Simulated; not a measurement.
# LiF (001) on Pt(100): work function and capacitance, part 2 of 7

Wanted: Δφ, ε and EOT of LiF (001) on Pt(100).

Plane-wave DFT, PBE-D3(BJ), built-in PAW (the session's first sound run).

So far, work function, upper face (eV): step 2 (the bare metal) 5.58.

## 3. Film on the metal, relaxed, 6 atoms, units 1

System of this step: 1 unit of LiF (001) on Pt(100). The cell holds 6 atoms: 4 Pt, 1 Li and 1 F. Its edges and angles: a = 2.850 Å, b = 2.850 Å, c = 26.523 Å, α = 90.0°, β = 90.0°, γ = 90.0°. Regions: metal, 4 atoms (4 Pt); film, 2 atoms (1 Li and 1 F). Vacuum lies along c.

The structure is relaxed first, because levels and dipoles at a surface follow the positions of the outer atoms.

File input.yaml:

```yaml
crystal:
  lattice:
    - [2.84964033, 0.0, 0.0]
    - [0.0, 2.84964033, 0.0]
    - [0.0, 0.0, 26.5232486265]
  atoms:
    - { symbol: Pt, position: [0.5, 0.5, 0.3393249495] }
    - { symbol: Pt, position: [0.0, 0.0, 0.4116042883] }
    - { symbol: Pt, position: [0.5, 0.5, 0.4838836272] }
    - { symbol: Pt, position: [0.0, 0.0, 0.5561629661] }
    - { symbol: Li, position: [0.0, 0.0, 0.6606750505] }
    - { symbol: F, position: [0.5, 0.5, 0.6606750505] }
kpoints:
  mp_grid: { grid: [12, 12, 1] }
hamiltonian:
  xc: pbe
  dispersion: d3bj
scf:
  occupations: { method: fermi_dirac, width: 0.1 }
  convergence: { dr2_threshold: 1.0e-09 }
efield:
  axis: 3
  dipole_correction: true
  ramp_position: 0.97
  ramp_width: 0.06
relax:
  f_tol: 0.005
  max_steps: 90
  constraints: [{ sites: [0, 1] }]
output:
  write_potential: true
  write_density: true
  volumetric_format: npy
```

On the command line:

```
$ dft run input.yaml --threads 4 --pin off --max-ram 8192MiB --backend cpu --events-out ev --progress --plain --runs-dir out
```

Numbers of over 12 decimals in the logs are rounded to 6 here.

The program printed:

```text
[...]
Crystal: 6 atoms, lattice volume = 215.381 Å³
Basis set: ecut = 420 eV, 4253 PW (Γ), exchange–correlation on 40×40×360 points (8 copies of the dense FFT grid, shifted against one another)
Bands: 50, of which v1, the nominal top of the filled ones, is band 41 counted from 1 (40 counted from 0)
Symmetry: 8 space group operations
[...]
k-points: 28 of 144
[...]
SCF iter   1: F=—  HF=-51108.558564 eV  |F-HF|=—  |Δ(HF+E_count)|=         —  Δρ=7.86e-3  dr2=8.88e-1  ethr=1.77e-3  p=0.046 e·Å  D=3.90e-2 V/Å  ΔV_dip=-1.03 eV  dr2_dipole=1.33e-2  V_vac-E_F(+/−)=4.11/5.14 eV  ⟨swp⟩=8.0  Hψ=5884  notcnv=0  defer=16
[...]
SCF iter  11: F=-51108.515045 eV  HF=-51108.515045 eV  |F-HF|=2.75e-9  |Δ(HF+E_count)|=   1.06e-8  Δρ=3.41e-7  dr2=3.64e-10  ethr=1.22e-12  p=0.033 e·Å  D=2.79e-2 V/Å  ΔV_dip=-0.74 eV  dr2_dipole=2.51e-12  V_vac-E_F(+/−)=4.86/5.60 eV  ⟨swp⟩=8.0  Hψ=8108  notcnv=0
SCF 1 converged in 11 iterations: F = -51108.515045 eV  dr2 = 3.64e-10
[...]
relax step   1: F+E_penalty+E_count = -51108.51504528 eV  Δ(F+E_penalty+E_count) = +0.000e0 eV  max|allowed force component| = 6.980e-1 eV/Å  Δτ_max = 0.0000 Å  (11 SCF iters, accepted)
[...]
SCF iter  13: F=-51108.551511 eV  HF=-51108.551511 eV  |F-HF|=1.14e-9  |Δ(HF+E_count)|=   1.50e-8  Δρ=1.45e-7  dr2=5.28e-11  ethr=1.22e-12  p=0.004 e·Å  D=3.47e-3 V/Å  ΔV_dip=-0.09 eV  dr2_dipole=2.31e-15  V_vac-E_F(+/−)=5.49/5.58 eV  ⟨swp⟩=8.0  Hψ=8057  notcnv=0
SCF 2 converged in 13 iterations: F = -51108.551511 eV  dr2 = 5.28e-11
[...]
relax step   2: F+E_penalty+E_count = -51108.55151126 eV  Δ(F+E_penalty+E_count) = -3.647e-2 eV  max|allowed force component| = 5.081e-1 eV/Å  Δτ_max = 0.1950 Å  (13 SCF iters, accepted)
[...]
SCF iter  11: F=-51108.570453 eV  HF=-51108.570453 eV  |F-HF|=2.49e-9  |Δ(HF+E_count)|=   7.73e-9  Δρ=2.60e-7  dr2=2.63e-10  ethr=1.22e-12  p=0.008 e·Å  D=7.10e-3 V/Å  ΔV_dip=-0.19 eV  dr2_dipole=4.43e-13  V_vac-E_F(+/−)=5.40/5.59 eV  ⟨swp⟩=8.0  Hψ=7808  notcnv=0
SCF 3 converged in 11 iterations: F = -51108.570453 eV  dr2 = 2.63e-10
relax step   3: F+E_penalty+E_count = -51108.57045321 eV  Δ(F+E_penalty+E_count) = -1.894e-2 eV  max|allowed force component| = 4.263e-2 eV/Å  Δτ_max = 0.0950 Å  (11 SCF iters, accepted)
[...]
relax step   4: F+E_penalty+E_count = -51108.57098410 eV  Δ(F+E_penalty+E_count) = -5.309e-4 eV  max|allowed force component| = 7.572e-3 eV/Å  Δτ_max = 0.0387 Å  (10 SCF iters, accepted)
SCF iter   1: F=—  HF=-51108.571293 eV  |F-HF|=—  |Δ(HF+E_count)|=         —  Δρ=4.84e-5  dr2=7.05e-5  ethr=2.44e-7  p=0.010 e·Å  D=8.76e-3 V/Å  ΔV_dip=-0.23 eV  dr2_dipole=3.03e-5  V_vac-E_F(+/−)=5.35/5.59 eV  ⟨swp⟩=2.1  Hψ=2182  notcnv=0  defer=45
[...]
SCF iter   7: F=-51108.570992 eV  HF=-51108.570992 eV  |F-HF|=1.02e-8  |Δ(HF+E_count)|=   1.88e-9  Δρ=3.46e-7  dr2=4.80e-10  ethr=1.22e-12  p=0.011 e·Å  D=9.43e-3 V/Å  ΔV_dip=-0.25 eV  dr2_dipole=4.78e-12  V_vac-E_F(+/−)=5.34/5.59 eV  ⟨swp⟩=7.4  Hψ=8582  notcnv=0
SCF 5 converged in 7 iterations: F = -51108.570992 eV  dr2 = 4.80e-10
relax step   5: F+E_penalty+E_count = -51108.57099230 eV  Δ(F+E_penalty+E_count) = -8.192e-6 eV  max|allowed force component| = 4.170e-4 eV/Å  Δτ_max = 0.0025 Å  (7 SCF iters, accepted)
NSCF: frozen V_eff on 28 k-points
[...]
SCF converged after 7 iterations
Free energy (F): -51108.570992 eV
[...]
Internal energy: -51108.360953 eV  (E = F + TS)
E sigma→0 (E₀):  -51108.465973 eV
Entropy (-TS):   -0.210039 eV (-35.006 meV/atom)
Fermi energy:    3.239954 eV
Dipole field:    D = 0.009432 V/Å  (p = 0.011227 e·Å, saw-weighted, corrected)
Work function:   Φ+ = 5.3371 eV   Φ− = 5.5873 eV
[...]
--- Forces (eV/Å), atoms counted from 1 ---
  atom   1  Pt    -0.00000000     0.00000000     0.38534499
  atom   2  Pt     0.00000000     0.00000000    -0.38540234
  atom   3  Pt    -0.00000000     0.00000000     0.00035631
  atom   4  Pt     0.00000000     0.00000000    -0.00041705
  atom   5  Li     0.00000000     0.00000000    -0.00010214
  atom   6  F      0.00000000     0.00000000     0.00021216
  max |Σ_I F_I| component: 8.06e-6 eV/Å
--- Band table (eV; the first three rows and the last of 28) ---
  k-point 0: bands = [... 37 lower, 2.2308, 2.4438, 2.4438, 3.0329, 3.3083, 3.4689, 3.4689, 3.9387, ... 5 higher]
  k-point 1: bands = [... 37 lower, 1.9102, 2.1658, 2.6807, 2.8805, 3.0799, 3.2294, 3.5348, 4.3886, ... 5 higher]
  k-point 2: bands = [... 37 lower, 1.9397, 1.9602, 2.6490, 2.6824, 2.9487, 3.2259, 3.5578, 5.2281, ... 5 higher]
  k-point 27: bands = [... 37 lower, 3.3421, 3.3950, 3.9487, 4.0457, 6.2258, 6.2258, 9.3018, 9.3018, ... 5 higher]
--- Relaxed structure (5 steps of the walk, 5 accepted, 0 SCFs on fresh bases) ---
  F+E_penalty+E_count = -51108.57099230 eV   max|allowed force component| = 4.170e-4 eV/Å
  atoms:
    - { symbol: Pt, position: [0.5, 0.5, 0.339325] }
    - { symbol: Pt, position: [0.0, 0.0, 0.411604] }
    - { symbol: Pt, position: [0.5, 0.5, 0.482135] }
    - { symbol: Pt, position: [0, 0.0, 0.552043] }
    - { symbol: Li, position: [0, 0.0, 0.667319] }
    - { symbol: F, position: [0.5, 0.5, 0.668320] }
```

The job ended after 61 s (4 threads of Arm Neoverse N1, shared host; peak memory 0.64 GiB; 3.9 min of CPU time).

Step by step:

| step | energy less that of the first step (eV) | largest force component (eV/Å) |
| --- | --- | --- |
| 1 | 0.0000 | 0.6980 |
| 2 | -0.0365 | 0.5081 |
| 3 | -0.0554 | 0.0426 |
| 4 | -0.0559 | 0.0076 |
| 5 | -0.0559 | 0.0004 |

Forces are held to the 8 operations that the run works with; a distortion that breaks them can't arise in this run.

The atoms that moved most (Å):

| atom | dx | dy | dz | length |
| --- | --- | --- | --- | --- |
| F6 | 0.000 | 0.000 | 0.203 | 0.203 |
| Li5 | 0.000 | 0.000 | 0.176 | 0.176 |
| Pt4 | 0.000 | 0.000 | -0.109 | 0.109 |
| Pt3 | 0.000 | 0.000 | -0.046 | 0.046 |

Final coordinates:

```xyz
6
Lattice="2.8496 0.0000 0.0000 0.0000 2.8496 0.0000 0.0000 0.0000 26.5232" Properties=species:S:1:pos:R:3
Pt    1.4248    1.4248    9.0000
Pt    0.0000    0.0000   10.9171
Pt    1.4248    1.4248   12.7878
Pt    0.0000    0.0000   14.6420
Li    0.0000    0.0000   17.6995
F     1.4248    1.4248   17.7260
```

Numbers from this step:

- energy at zero smearing: -51108.4660 eV
- work function, upper face: 5.337 eV
- work function, lower face: 5.587 eV
- dipole along the normal: 0.01123 e·Å
- step between the vacuum levels: -0.2502 eV

Running mean over 1.917 and then 2.015 Å of the planar mean; the ramp of the sawtooth is left out. Electron's electrostatic potential energy less the Fermi level against z:

| z (Å) | electron's electrostatic potential energy less the Fermi level (eV) |
| --- | --- |
| 4 | 5.59 |
| 5 | 5.58 |
| 6 | 5.47 |
| 7 | 3.78 |
| 8 | -2.67 |
| 9 | -9.36 |
| 10 | -11.4 |
| 11 | -11.8 |
| 12 | -12.1 |
| 13 | -12.1 |
| 14 | -11.6 |
| 15 | -7.65 |
| 16 | -1.21 |
| 17 | 0.320 |
| 18 | -0.209 |
| 19 | 2.86 |
| 20 | 5.13 |
| 21 | 5.33 |
| 22 | 5.34 |
| 23 | 5.34 |

The relaxation took 5 steps and lowered the energy by 0.056 eV; the largest force on the free atoms ends at 4.2e-4 eV/Å.

The work function is now 5.34 eV, -0.24 eV from the bare metal.

## 4. Single point, 6 atoms, units 1, field 0.1 V/Å

A sawtooth potential applies the field, turning back in the middle of the vacuum. With the dipole correction the typed value is the field outside the slab. The induced dipole is small, so the SCF threshold is tight.

File input.yaml:

```yaml
crystal:
  lattice:
    - [2.84964033, 0.0, 0.0]
    - [0.0, 2.84964033, 0.0]
    - [0.0, 0.0, 26.5232486265]
  atoms:
    - { symbol: Pt, position: [0.5, 0.5, 0.3393249495] }
    - { symbol: Pt, position: [0.0, 0.0, 0.4116042883] }
    - { symbol: Pt, position: [0.5, 0.5, 0.4821348463] }
    - { symbol: Pt, position: [0.0, 0.0, 0.5520430209] }
    - { symbol: Li, position: [0.0, 0.0, 0.6673194011] }
    - { symbol: F, position: [0.5, 0.5, 0.6683203528] }
kpoints:
  mp_grid: { grid: [12, 12, 1] }
hamiltonian:
  xc: pbe
  dispersion: d3bj
scf:
  occupations: { method: fermi_dirac, width: 0.1 }
  convergence: { dr2_threshold: 1.0e-10 }
efield:
  axis: 3
  dipole_correction: true
  ramp_position: 0.97
  ramp_width: 0.06
  amplitude: 0.1
output:
  write_potential: true
  write_density: true
  volumetric_format: npy
```

The program printed:

```text
[...]
Crystal: 6 atoms, lattice volume = 215.381 Å³
Basis set: ecut = 420 eV, 4253 PW (Γ)
Bands: 50, of which v1, the nominal top of the filled ones, is band 41 counted from 1 (40 counted from 0)
Symmetry: 8 space group operations
[...]
k-points: 28 of 144
[...]
SCF iter   1: F=—  HF=-51112.030418 eV  |F-HF|=—  |Δ(HF+E_count)|=         —  Δρ=6.66e-2  dr2=1.93e1  ethr=3.10e-3  p=0.052 e·Å  D=4.40e-2 V/Å  ΔV_dip=-1.17 eV  dr2_dipole=1.30e0  V_vac-E_F(+/−)=5.34/4.08 eV  ⟨swp⟩=7.9  Hψ=5788  notcnv=0  defer=12
[...]
SCF iter  19: F=-51108.574447 eV  HF=-51108.574447 eV  |F-HF|=1.31e-10  |Δ(HF+E_count)|=  2.04e-10  Δρ=9.65e-8  dr2=3.46e-11  ethr=1.00e-12  p=0.057 e·Å  D=4.78e-2 V/Å  ΔV_dip=-1.27 eV  dr2_dipole=1.96e-13  V_vac-E_F(+/−)=6.08/4.92 eV  ⟨swp⟩=14.9  Hψ=4545  notcnv=0
SCF 1 converged in 19 iterations: F = -51108.574447 eV  dr2 = 3.46e-11
[...]
SCF converged after 19 iterations
Free energy (F): -51108.574447 eV
[...]
Internal energy: -51108.364397 eV  (E = F + TS)
E sigma→0 (E₀):  -51108.469422 eV
Entropy (-TS):   -0.210049 eV (-35.008 meV/atom)
Fermi energy:    3.192603 eV
Dipole field:    D = 0.047804 V/Å  (p = 0.056900 e·Å, saw-weighted, corrected)
Work function:   not extracted (applied field tilts the vacuum); planar V_es + V_field profile in the machine report
[...]
--- Band table (eV; the first three rows and the last of 28) ---
  k-point 0: bands = [... 37 lower, 2.1834, 2.3964, 2.3964, 2.9855, 3.2610, 3.4215, 3.4215, 3.8867, ... 5 higher]
  k-point 1: bands = [... 37 lower, 1.8637, 2.1213, 2.6333, 2.8331, 3.0321, 3.1820, 3.4874, 4.3375, ... 5 higher]
  k-point 2: bands = [... 37 lower, 1.8919, 1.9157, 2.6018, 2.6348, 2.9027, 3.1786, 3.5104, 5.1762, ... 5 higher]
  k-point 27: bands = [... 37 lower, 3.2949, 3.3475, 3.9018, 3.9979, 6.1784, 6.1784, 9.2539, 9.2539, ... 5 higher]
```

Elapsed: 25 s, on 4 threads; peak memory 0.68 GiB.

Numbers from this step:

- energy at zero smearing: -51108.4694 eV
- dipole along the normal: 0.05690 e·Å

The dipole is 0.0569 e·Å.

## 5. Atoms held, 6 atoms, units 1, field -0.1 V/Å

Edit input.yaml of step 4 so:

```diff
@@ -25,3 +25,3 @@
   ramp_width: 0.06
-  amplitude: 0.1
+  amplitude: -0.1
 output:
```

The program printed:

```text
[...]
Crystal: 6 atoms, lattice volume = 215.381 Å³
Basis set: ecut = 420 eV, 4253 PW (Γ)
Bands: 50, of which v1, the nominal top of the filled ones, is band 41 counted from 1 (40 counted from 0)
Symmetry: 8 space group operations
[...]
k-points: 28 of 144
[...]
SCF iter   1: F=—  HF=-51111.991727 eV  |F-HF|=—  |Δ(HF+E_count)|=         —  Δρ=6.64e-2  dr2=1.90e1  ethr=3.10e-3  p=-0.052 e·Å  D=-4.40e-2 V/Å  ΔV_dip=1.17 eV  dr2_dipole=1.28e0  V_vac-E_F(+/−)=4.13/5.40 eV  ⟨swp⟩=7.9  Hψ=5826  notcnv=0  defer=9
[...]
SCF iter  21: F=-51108.572200 eV  HF=-51108.572200 eV  |F-HF|=2.91e-11  |Δ(HF+E_count)|=  2.91e-11  Δρ=8.44e-8  dr2=2.77e-11  ethr=1.00e-12  p=-0.034 e·Å  D=-2.89e-2 V/Å  ΔV_dip=0.77 eV  dr2_dipole=3.22e-15  V_vac-E_F(+/−)=4.53/6.20 eV  ⟨swp⟩=14.3  Hψ=4118  notcnv=0
SCF 1 converged in 21 iterations: F = -51108.572200 eV  dr2 = 2.77e-11
[...]
SCF converged after 21 iterations
Free energy (F): -51108.572200 eV
[...]
Internal energy: -51108.362169 eV  (E = F + TS)
E sigma→0 (E₀):  -51108.467185 eV
Entropy (-TS):   -0.210031 eV (-35.005 meV/atom)
Fermi energy:    3.287006 eV
Dipole field:    D = -0.028884 V/Å  (p = -0.034380 e·Å, saw-weighted, corrected)
Work function:   not extracted (applied field tilts the vacuum); planar V_es + V_field profile in the machine report
[...]
--- Band table (eV; the first three rows and the last of 28) ---
  k-point 0: bands = [... 37 lower, 2.2778, 2.4909, 2.4909, 3.0799, 3.3554, 3.5160, 3.5160, 3.9899, ... 5 higher]
  k-point 1: bands = [... 37 lower, 1.9563, 2.2102, 2.7279, 2.9275, 3.1274, 3.2764, 3.5819, 4.4389, ... 5 higher]
  k-point 2: bands = [... 37 lower, 1.9861, 2.0055, 2.6959, 2.7296, 2.9945, 3.2730, 3.6049, 5.2791, ... 5 higher]
  k-point 27: bands = [... 37 lower, 3.3889, 3.4423, 3.9953, 4.0932, 6.2730, 6.2730, 9.3493, 9.3493, ... 5 higher]
```

It took 26 s on 4 threads; peak memory 0.68 GiB.

This step gave:

```yaml
energy_at_zero_smearing: -51108.4672 eV
dipole_along_the_normal: -0.03438 e·Å
```

The dipole is -0.0344 e·Å.

## 6. Response with the atoms held, 6 atoms, units 1

This step: plane-wave DFT, PBE-D3(BJ), built-in PAW; a film on a metal in a field, atoms held.

The two fields give this film's response with the atoms held: the electronic part.

This step gave:

```yaml
equivalent_conductor_thickness_p_eps_0ae: 10.17 Å
distance_between_the_outer_atoms: 8.726 Å
vacuum_equivalent_thickness: 0.07632 Å
film_thickness: 3.084 Å
```

Local field over the applied field, running mean. From the potentials at -0.1 and 0.1 V/Å; running mean over 1.917 and then 2.015 Å. Table of local field over applied field by z:

| z (Å) | local field over applied field |
| --- | --- |
| 4.5 | 0.996 |
| 5.0 | 0.989 |
| 5.5 | 0.970 |
| 6.0 | 0.926 |
| 6.5 | 0.838 |
| 7.0 | 0.695 |
| 7.5 | 0.511 |
| 8.0 | 0.316 |
| 8.5 | 0.156 |
| 9.0 | 0.0544 |
| 9.5 | 0.00812 |
| 10.0 | -0.00134 |
| 10.5 | 0.00195 |
| 11.0 | 0.00454 |
| 11.5 | 0.00533 |
| 12.0 | 0.00532 |
| 12.5 | 0.00497 |
| 13.0 | 0.00306 |
| 13.5 | 2.6e-4 |
| 14.0 | 0.00421 |
| 14.5 | 0.0329 |
| 15.0 | 0.0941 |
| 15.5 | 0.181 |
| 16.0 | 0.270 |
| 16.5 | 0.331 |
| 17.0 | 0.365 |
| 17.5 | 0.401 |
| 18.0 | 0.470 |
| 18.5 | 0.584 |
| 19.0 | 0.720 |
| 19.5 | 0.842 |
| 20.0 | 0.927 |
| 20.5 | 0.972 |
| 21.0 | 0.990 |
| 21.5 | 0.997 |
| 22.0 | 0.999 |

The induced electron density oscillates, so the rows of the table below give means over windows of 1 Å about each position, cut where the curve ends. Its maxima inside the range that stand out by 2 % of the span (Å: e/Å³ per V/Å): 8.0: 0.00437, 9.0: 4.4e-4, 9.6: -9.3e-5, 10.6: 2.2e-4, 11.3: 1.8e-4, 12.8: 2.5e-4, 13.7: 2.8e-4, 14.9: 8.5e-5, 17.1: 0.00202, 17.8: 1.2e-4. Its minima: 8.7: -4.3e-4, 9.3: -3.6e-4, 9.9: -2.6e-4, 10.9: -2.4e-4, 12.4: -2.2e-4, 13.1: -2.2e-4, 14.7: -2.3e-4, 15.6: -0.00335, 17.5: -5.1e-4, 18.4: -0.00363.

Electrons, planar mean, per unit field. Table of induced electron density by z; means over each step:

z (Å), induced electron density (e/Å³ per V/Å) and a bar from the least value:
```
        5    0.00005 ############
        6    0.00034 #############
        7    0.00191 ######################
        8    0.00333 ##############################
        9   -0.00004 ###########
       10   -0.00012 ###########
       11    0.00004 ############
       12   -0.00005 ###########
       13    0.00001 ############
       14    0.00016 ############
       15   -0.00076 #######
       16   -0.00204 
       17    0.00120 ##################
       18   -0.00158 ###
       19   -0.00207 
       20   -0.00034 ##########
       21   -0.00004 ###########
       22    0.00000 ###########
```

By hand: between -0.1 and 0.1 V/Å the dipole changes by 0.09128 e·Å, a slope of 0.4564 e·Å²/V. A perfect conductor of thickness t has p = ε₀AEt, so t = 180.95 × 0.4564 / 8.120 = 10.17 Å (e/ε₀ = 180.95 V·Å, A in Å²).

From the metal's top layer to the film's top atom it is 3.1 Å, gap included. Seen from far outside, the potential is that of a bare conductor whose surface lies 0.08 Å under the top atom: the vacuum-equivalent thickness, 0.08 Å.

(Part 2 of 7 ends here.)

[Logs are printed without paths, hosts, clocks, repeated set-up lines and the standing remarks that a program may print on its own settings, such as how far it seeks lower states.]

[Hosts, paths, dates, database ids (printed as entryN), source tags and the programs' standing remarks are cut or masked in the printed files.]

[Maps of the electrostatic potential energy from the program leave out the sawtooth potential of an applied field or a dipole correction, so their vacuum need not be flat; planar profiles and work functions include it.]
